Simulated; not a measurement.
# Ti (model cell, started as body-centred cubic): phonons and vibrational spectra

The cell of Ti (model cell, started as body-centred cubic) is at rest. What are its phonons?

Method: DFT PBEsol, scalar-relativistic, plane waves, PAW; PAW set soft_1.

This is not the structure that Ti takes at ambient pressure and room temperature (hexagonal, No. 194); it is a model or a phase of other conditions.

**1. Set-up**

Symmetry: Im-3m, No. 229, cubic system. Conventional cell: a = 3.209 Å, b = 3.209 Å, c = 3.209 Å, α = 90.00°, β = 90.00°, γ = 90.00°. Ti has 8 Ti at 2.78 Å nearest.

**2. Response at finite wavevector**

The cell comes from relaxations at this level that are not shown. Stability and thermal properties need the whole zone. Linear response on a 4×4×4 q mesh gives force constants as far as a supercell of that size would.

Contents of input.yaml:

```yaml
crystal:
  lattice:
    - [-1.6043018255, 1.6043018255, 1.6043018255]
    - [1.6043018255, -1.6043018255, 1.6043018255]
    - [1.6043018255, 1.6043018255, -1.6043018255]
  atoms:
    - { symbol: Ti, position: [0.0, 0.0, 0.0] }
kpoints:
  mp_grid: { grid: [20, 20, 20] }
hamiltonian:
  xc: pbesol
  pseudopotentials: { kind: paw, paw: { folder: soft_1 }, xc_functional: pbe }
scf:
  occupations: { method: methfessel_paxton, width: 0.2 }
output:
  eigenvalues: true
phonons:
  method: dfpt
  qmesh: [4, 4, 4]
  temperatures: { t_max: 1000, t_step: 50 }
  qpath:
    path:
      - [[0.0, 0.0, 0.0], [0.5, -0.5, 0.5], [0.0, 0.0, 0.5], [0.0, 0.0, 0.0], [0.25, 0.25, 0.25], [0.5, -0.5, 0.5]]
      - [[0.25, 0.25, 0.25], [0.0, 0.0, 0.5]]
    npoints: 10
```

Run with:

```sh
$ dft run input.yaml --threads 4 --pin off --max-ram 16384MiB --backend cpu --events-out ev --progress --plain --runs-dir out
```

Numbers of over 12 decimals in the logs are rounded to 6 here.

The program printed:

```text
Engine: dft, aarch64-unknown-linux-gnu
Pseudopotentials: kind: paw
Pseudopotential: Ti, paw, valence charge 12, recommended cutoff 420 eV (normal), soft_1/Ti.paw
Functional definition: PBEsol
  exchange = pbesol_x
  correlation = pbesol_c
Crystal: 1 atoms, lattice volume = 16.517 Å³
Basis set: ecut = 420 eV, 321 PW (Γ), exchange–correlation on 40×40×40 points (8 copies of the dense FFT grid, shifted against one another)
Bands: 10, of which v1, the nominal top of the filled ones, is band 6 counted from 1 (5 counted from 0)
Symmetry: 48 space group operations
k-points: 256 of 8000
Non-local potential: Ti, projectors of the file, l = 0: 3, l = 1: 2, l = 2: 3, l = 3: 1
PAW form: soft (Blöchl's): semilocal exchange-correlation on the pseudo side does not see the compensation charge
PAW frozen core: Ti, regenerated for the run's functional, and the local potential with it (the file was generated under x = pbe(κ = 0.804, μ = 0.219515), c = pbe(β = 0.066725))
PAW one-centre angular grid: Ti, 590 points (default); XC on 64 Gauss nodes
Initial density: superposition of atomic densities (chi_scale 0.1, normalization cell)
Initial wavefunctions: pseudopotential atomic-orbital guess
Functional: x = pbesol(κ = 0.804, μ = 0.123457), c = pbesol(β = 0.046)
SCF iter   1: F=—  HF=-2473.996287 eV  |F-HF|=—  |Δ(HF+E_count)|=         —  Δρ=5.89e-2  dr2=6.06e-1  ethr=3.10e-3  ⟨swp⟩=4.2  Hψ=12743  notcnv=0
preconditioner: auto → none  [metal: Δε(μ)=0.023 eV  Ē_g=4.741 eV  σ=0.200 eV  W_gap=0.10  n_scr=0 (ndim 8)  ℏωp=18.3 eV  f_vac=0.000  D(μ)=2.11/eV (n_scr^D=42)]
SCF iter   2: F=—  HF=-2473.813099 eV  |F-HF|=—  |Δ(HF+E_count)|=   1.83e-1  S|Δr|=    0.00e0  Δρ=1.84e-2  dr2=3.79e-2  ethr=3.10e-3  ⟨swp⟩=2.9  Hψ=7060  notcnv=0  defer=9
SCF iter   3: F=—  HF=-2473.796804 eV  |F-HF|=—  |Δ(HF+E_count)|=   1.63e-2  S|Δr|=    0.00e0  Δρ=3.48e-3  dr2=1.26e-3  ethr=3.16e-4  ⟨swp⟩=2.0  Hψ=4622  notcnv=0  defer=9
SCF iter   4: F=—  HF=-2473.795987 eV  |F-HF|=—  |Δ(HF+E_count)|=   8.17e-4  S|Δr|=    0.00e0  Δρ=6.19e-4  dr2=4.60e-5  ethr=1.05e-5  ⟨swp⟩=2.0  Hψ=3077  notcnv=0  defer=9
SCF iter   5: F=—  HF=-2473.795978 eV  |F-HF|=—  |Δ(HF+E_count)|=   8.62e-6  S|Δr|=    0.00e0  Δρ=9.62e-5  dr2=1.25e-6  ethr=3.84e-7  ⟨swp⟩=2.1  Hψ=3864  notcnv=0  defer=9
SCF iter   6: F=—  HF=-2473.795980 eV  |F-HF|=—  |Δ(HF+E_count)|=   2.28e-6  S|Δr|=    0.00e0  Δρ=5.73e-6  dr2=4.10e-9  ethr=1.04e-8  ⟨swp⟩=2.2  Hψ=3892  notcnv=0  defer=9
SCF iter   7: F=—  HF=-2473.795980 eV  |F-HF|=—  |Δ(HF+E_count)|=   2.74e-9  S|Δr|=    0.00e0  Δρ=4.80e-7  dr2=2.08e-11  ethr=3.42e-11  ⟨swp⟩=2.1  Hψ=4120  notcnv=0  defer=9
SCF iter   8: F=-2473.795980 eV  HF=-2473.795980 eV  |F-HF|=4.55e-13  |Δ(HF+E_count)|=  1.36e-11  S|Δr|=    0.00e0  Δρ=2.41e-8  dr2=4.85e-14  ethr=1.00e-12  ⟨swp⟩=4.8  Hψ=8867  notcnv=0
SCF 1 converged in 8 iterations: F = -2473.795980 eV  dr2 = 4.85e-14
  greatest PAW one-centre occupation: 0.999 electrons in one spin orbital (limit 2), on the Ti atom at site 0 (counted from 0), in its partial waves of l = 0
NSCF: frozen V_eff on 256 k-points
NSCF: frozen V_eff on 641 k-points
DFPT response loops at q = (0, 0, 0) (fractional): preconditioner auto → Kerker (q_TF=auto, 2.587 Å⁻¹) (partly filled bands, converged f_vac=0.000); β = 1.00, the filter's whole step (`scf.mixing.beta` (0.50) is not read by the response loops under this deck's `scf.mixing.preconditioner`; to damp them name `kerker` or `kerker_dos`, under which they read `scf.mixing.beta`, and type it under 1.00, their step now; both keys bind the ground state too); Broyden in place of MSR1
NSCF: frozen V_eff on 8400 k-points
DFPT response loops at q = (0, 0, 0.25) (fractional): mixed as the last ones told, above
NSCF: frozen V_eff on 4224 k-points
DFPT response loops at q = (0, 0, -0.5) (fractional): mixed as the last ones told, above
NSCF: frozen V_eff on 16000 k-points
DFPT response loops at q = (0, 0.25, 0.25) (fractional): mixed as the last ones told, above
NSCF: frozen V_eff on 2232 k-points
DFPT response loops at q = (0.25, 0.25, 0.25) (fractional): mixed as the last ones told, above
NSCF: frozen V_eff on 4420 k-points
DFPT response loops at q = (0.25, 0.25, -0.25) (fractional): mixed as the last ones told, above
NSCF: frozen V_eff on 8400 k-points
DFPT response loops at q = (0.25, -0.5, -0.5) (fractional): mixed as the last ones told, above
NSCF: frozen V_eff on 1282 k-points
DFPT response loops at q = (-0.5, -0.5, -0.5) (fractional): mixed as the last ones told, above
SCF converged after 8 iterations
Stability not checked: this state was not tested for a lower state beside it, because cold or Methfessel-Paxton smearing, or corrected tetrahedra, fill the levels in a way that the test cannot read (fill_not_monotonic; see scf.lower_state_search)
Free energy (F): -2473.795980 eV
Harris-Foulkes:  -2473.795980 eV  (|F-HF|=4.55e-13)
Internal energy: -2473.796731 eV  (E = F + TS)
E sigma→0 (E₀):  -2473.796168 eV
Entropy (-TS):   0.000751 eV (0.751 meV/atom)
Fermi energy:    13.696620 eV
--- Per-component energies (eV) ---
  E_band       = -147.828610
  E_kinetic    = 282.478963
  E_local      = -846.289006  (includes V_loc(G=0)·N_el)
  E_nonlocal   = 62.295931
  E_hartree    = 336.602704
  E_xc         = -115.479495
  E_vxc        = -145.297070  (∫ρ·V_xc dr)
  E_paw        = -1017.624156  (= ΣΔE_a)
  E_vpaw       = -174.222765  (= ΣTr[D̂ρ^β])
  E_aug_tail   = -0.000077  (compensation charges beyond the density's cutoff)
  E_ewald      = -1175.920979
  E_core_change = 0.139385  (= ΣΔE_core)
  E_smearing   = 0.000751  (= −TS)
  E_closure    = -0.000000  (closes the sum)
  Σ components = -2473.795980   (vs F -2473.795980, Δ=0.00e0)
--- Band table (eV; the first three rows and the last of 256) ---
  k-point 0: bands = ["-42.4539", "-18.3596", "-18.3596", "-18.3596", "7.6725", "14.7313", "14.7313", "14.7313", "16.6232", "16.6232"]
  k-point 1: bands = ["-42.4499", "-18.3803", "-18.3659", "-18.3597", "7.7624", "14.6885", "14.7204", "14.7987", "16.5713", "16.6256"]
  k-point 2: bands = ["-42.4383", "-18.4400", "-18.3841", "-18.3602", "8.0264", "14.5667", "14.6745", "14.9977", "16.4460", "16.6344"]
  k-point 255: bands = ["-42.1735", "-18.9090", "-18.9090", "-18.9090", "11.4143", "11.4143", "17.9057", "17.9057", "17.9057", "22.4597"]
--- Phonons (Γ-DFPT): 1 representative perturbation + reference (Σ response iterations 3) ---
  ASR residual: 5.068e-6 → 0.000e0 eV/Å²; symmetrization residual: 1.213e-12 eV/Å²
  ASR residual per site (eV/Å²): 5.07e-6
  Γ frequencies (cm⁻¹): 0.00 0.00 0.00
--- Phonons (arbitrary-q DFPT): 8 irreducible q on the 4×4×4 mesh ---
  q = [0.0000, 0.0000, 0.0000] (star 1, of the zone-centre solve; hermiticity 9.12e-8, symmetrization 2.39e-7): -0.00 -0.00 -0.00
  q = [0.0000, 0.0000, 0.2500] (star 12, 2 solved perturbations in 6410 linear systems a pass and spin channel, the states on 4200 of 8000 k-point pairs; hermiticity 7.71e-14, symmetrization 3.13e-13): -80.68 91.95 164.36
  q = [0.0000, 0.0000, -0.5000] (star 6, 2 solved perturbations in 3278 linear systems a pass and spin channel, the states on 2112 of 8000 k-point pairs; hermiticity 2.20e-8, symmetrization 1.98e-8): -163.77 153.51 158.41
  q = [0.0000, 0.2500, 0.2500] (star 24, 2 solved perturbations in 12200 linear systems a pass and spin channel, the states on 8000 of 8000 k-point pairs; hermiticity 1.90e-7, symmetrization 2.82e-13): -103.50 75.99 189.58
  q = [0.2500, 0.2500, 0.2500] (star 2, 1 solved perturbation on 1116 of 8000 k-point pairs; hermiticity 3.35e-13, symmetrization 1.41e-12): -109.12 -109.12 -109.12
  q = [0.2500, 0.2500, -0.2500] (star 6, 2 solved perturbations in 3420 linear systems a pass and spin channel, the states on 2210 of 8000 k-point pairs; hermiticity 2.64e-13, symmetrization 1.18e-13): 127.10 152.49 152.49
  q = [0.2500, -0.5000, -0.5000] (star 12, 2 solved perturbations in 6410 linear systems a pass and spin channel, the states on 4200 of 8000 k-point pairs; hermiticity 1.01e-7, symmetrization 1.78e-8): 168.42 201.32 201.37
  q = [-0.5000, -0.5000, -0.5000] (star 1, 1 solved perturbation on 641 of 8000 k-point pairs; hermiticity 2.68e-8, symmetrization 1.34e-8): 224.12 224.12 224.12
  sum rule: each row above includes the acoustic sum rule's correction from the zone centre's row sums; it moved no ω² by more than (0.17 cm⁻¹)²
  mesh force constants: q→R imaginary residual 0.00e0; ASR residual 5.068e-6 → 0.000e0 eV/Å²; symmetrization residual 1.110e-15 eV/Å²
  interpolated dispersion: 62 rows × 3 modes
  density of states and harmonic sums: on the 28×28×28 q-mesh, interpolated from the force constants of a 4×4×4 supercell (no non-analytic term)
  largest difference from the sums on the solved wave vectors: F 2.09e-2 eV, S 2.65e-5 and C_V 5.69e-6 eV/K
  zero-point energy: 0.020807 eV/cell   skipped modes (ω ≤ 0): 452, of them read as no rigid motion or as one in doubt: 449 (7.316e-1 modes/cell left out, lowest -167.27 cm⁻¹)   left out of the sums: 2.44e-1 of the cell's modes: C_V's classical limit lies that fraction below 3 k_B per atom; for a crystal, a wire or a layer, F and S can be off by more, and a phonons.interpolated_qmesh denser along its periods is the remedy for the sampling
```

The job ended after 2.3 min (4 threads of Arm Neoverse V1, shared host; peak memory 3.5 GiB; 8.5 min of CPU time).

This step gave:

- volume per atom: 16.52 Å³
- gap on the k-mesh: 0 eV
- sum-rule residual before enforcement: 5.07e-6 eV/Å²
- lowest frequency on the path: -167.2 cm⁻¹
- highest frequency on the path or at a solved wavevector: 224.1 cm⁻¹
- lowest mode on the q mesh (acoustic modes at Γ apart): -163.8 cm⁻¹

Frequencies (cm⁻¹) solved at each irreducible wavevector; negative means imaginary. Frequencies by wavevector, by row:

```csv
q in reciprocal lattice units,star,mode 1,mode 2,mode 3
0 0 0,1,0,0,0
0 0 0.25,12,-80.7,92,164.4
0 0 -0.5,6,-163.8,153.5,158.4
0 0.25 0.25,24,-103.5,76,189.6
0.25 0.25 0.25,2,-109.1,-109.1,-109.1
0.25 0.25 -0.25,6,127.1,152.5,152.5
0.25 -0.5 -0.5,12,168.4,201.3,201.4
-0.5 -0.5 -0.5,1,224.1,224.1,224.1
```

Interpolated from a 4×4×4 q mesh. Phonon branches along the path, in cm⁻¹:

```csv
point,branch 1,branch 2,branch 3
Γ,0,0,0
halfway,127,152,152
H,224,224,224
halfway,168,201,201
N,-164,154,158
halfway,-81,92,164
Γ,0,0,0
halfway,-87,-87,207
P,-109,-109,-109
halfway,144,181,181
H,224,224,224
jump to P,-109,-109,-109
halfway,-167,97,134
N,-164,154,158
```

The phonon branches as a text plot (rows in cm⁻¹):

```
    216 |         *******                              ****
    200 |        *      **                 **         **
    183 |       **        *               *  *       **
    167 |                * ** ****
    151 |     ***           ***   *      *    *     **        ***
    134 |     **               **
    118 |   **            *        *               *         **
    102 |  *                            *
     86 |   *                    *  *                       *
     69 |                         *               * *
     53 | **                       *   *       *             *
     37 |                           **
     20 | *                          *
      4 |*                            ***
    -12 |                           **
    -29 |                          *     *
    -45 |                                                   *
    -61 |                         *       *      *
    -78 |                        *                         *
    -94 |                                  *       *
   -110 |                  *                *   *          *
   -126 |                       *            ***           *
   -143 |                      *                 **
   -159 |                   ***                             *****
         Γ           H       N        Γ         P        H|P    N
```

Tetrahedra on a 28×28×28 mesh, mean over bins of 5 cm-1. Interpolated from a 4×4×4 q mesh. The phonon density of states by wavenumber; read off at these points:

```csv
wavenumber (cm⁻¹),phonon density of states (1/cm⁻¹/cell)
-160.0,0.00486
-147.5,0.00821
-140.0,0.00692
-120.0,0.00538
-100.0,0.00523
-80.0,0.00468
-60.0,0.00380
-40.0,0.00281
-20.0,0.00233
0.0,0.00230
20.0,0.00255
40.0,0.00348
60.0,0.00487
80.0,0.00630
100.0,0.00760
120.0,0.00932
140.0,0.0117
160.0,0.0167
180.0,0.0258
187.5,0.0267
200.0,0.0168
220.0,0.00664
```

Second derivatives of the energy by pair, one row for each kind of neighbour of each atom listed. Each entry sums the pair over the periodic images of the supercell that the q mesh stands for, and in a polar crystal it holds the long-range dipole part too. Force constants by pair, by row:

```csv
atom,neighbour,distance (Å),third of the trace (eV/Å²),along the pair's line (eV/Å²)
Ti1,itself,0,2.742,–
Ti1,Ti,2.779,-0.5809,-1.799
Ti1,Ti,3.209,0.5587,0.9494
Ti1,Ti,4.538,-0.0823,-0.4276
Ti1,Ti,5.321,0.0094,-9.00e-4
Ti1,Ti,5.557,-0.0209,0.0731
Ti1,Ti,6.417,-0.1975,-0.3909
Ti1,Ti,7.175,-0.0017,-0.016
```

Symmetry leaves 8 wavevectors to solve. The lowest mode among them, the acoustic zeros apart, lies at q = (0, 0, -0.5) and is imaginary, 163.8i cm⁻¹, so the energy falls along it. Between them the interpolated path dips to 167i cm⁻¹.

**3. What came out**

```
space group (within 0.01 Å)                             : Im-3m
volume per atom                                         : 16.5 Å³
electronic character                                    : no gap on this mesh
lowest mode on the q mesh (acoustic modes at Γ apart)   : -164 cm⁻¹
highest frequency on the path or at a solved wavevector : 224 cm⁻¹
imaginary modes on the 4×4×4 q mesh                     : yes
```

Modes are clearly imaginary (beyond 10i cm⁻¹) at 4 of the 8 irreducible wavevectors, most at q = (0, 0, -0.5) (163.8i cm⁻¹), so this structure is not a minimum of the energy. With no gap, or one that is small against the smearing, the frequencies hang on the k mesh and the smearing, most of all near Kohn anomalies. The PAW files were made for PBE and serve the other functionals too. The starting cell was built on a prototype and not taken from a measurement, so the phase need not exist. These are harmonic frequencies at zero temperature: anharmonic shifts, linewidths and thermal expansion are left out.

[Logs are printed without paths, hosts, clocks, repeated set-up lines and the standing remarks that a program may print on its own settings, such as how far it seeks lower states.]

[Hosts, paths, dates, database ids (printed as entryN), source tags and the programs' standing remarks are cut or masked in the printed files.]
